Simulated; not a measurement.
Entries from a set of simulations; values are calculated unless marked as measured.

## Simulated STM of W(110)-(2x2)-La, shortbridge site

The cell holds 17 atoms: 16 W and 1 La. Cell: a = 5.473 Å, b = 5.473 Å, c = 27.209 Å, α = 90.0°, β = 90.0°, γ = 70.5°. Vacuum lies along c.

```
method                                                                : plane-wave DFT, PBE-D3(BJ), built-in PAW; Tersoff-Hamann images (and 3 further levels or steps)
program                                                               : unnamed code
settings of one run                                                   : cutoff 420 eV, 12×12×1 k-mesh, Fermi-Dirac occupations, smearing width 0.05 eV, surface W(110)-(2x2)-La, shortbridge site, biases (-0.1, -0.5, -1, 0.1, 0.5, 1) V, heights (2.5, 4) Å, PAW set soft 2
cost                                                                  : 6 runs, 64 min in all on 4 threads of Arm Neoverse V1, shared host (the runs of this entry)
notes                                                                 : The program’s warnings: xc potential rough in thin density. Windows of 0.1 eV or less hold few states of the mesh, so their images are sensitive to sampling. The in-plane cell was held at the value typed in, not relaxed. Spin-orbit coupling is left out, which matters for the bands of elements this heavy.
work function                                                         : 2.33 eV
filled states, sample bias -0.1 V, setpoint the mean density at 2.5 Å : corrugation 1.1 Å, highest over La
filled states, sample bias -0.1 V, setpoint the mean density at 4 Å   : corrugation 0.42 Å, highest over La
filled states, sample bias -0.5 V, setpoint the mean density at 4 Å   : corrugation 0.64 Å, highest over La
filled states, sample bias -1 V, setpoint the mean density at 2.5 Å   : corrugation 1.4 Å, highest over La
filled states, sample bias -1 V, setpoint the mean density at 4 Å     : corrugation 0.60 Å, highest over La
empty states, sample bias +0.1 V, setpoint the mean density at 2.5 Å  : corrugation 1.3 Å, highest over La
empty states, sample bias +0.1 V, setpoint the mean density at 4 Å    : corrugation 0.50 Å, highest over La
empty states, sample bias +0.5 V, setpoint the mean density at 4 Å    : corrugation 0.74 Å, highest over La
empty states, sample bias +1 V, setpoint the mean density at 4 Å      : corrugation 0.45 Å, highest over La
```

The bright spots lie over La in the filled states and over La in the empty states, with corrugations from 0.42 to 1.4 Å. Between 3 and 5 Å the density falls as exp(−2κz) with κ from 0.58 to 0.79 Å⁻¹, so the current drops by a factor of 3.2 to 4.8 per ångström.

[Logs are printed without paths, hosts, clocks, repeated set-up lines and the standing remarks that a program may print on its own settings, such as how far it seeks lower states.]

[Hosts, paths, dates, database ids (printed as entryN), source tags and the programs' standing remarks are cut or masked in the printed files.]
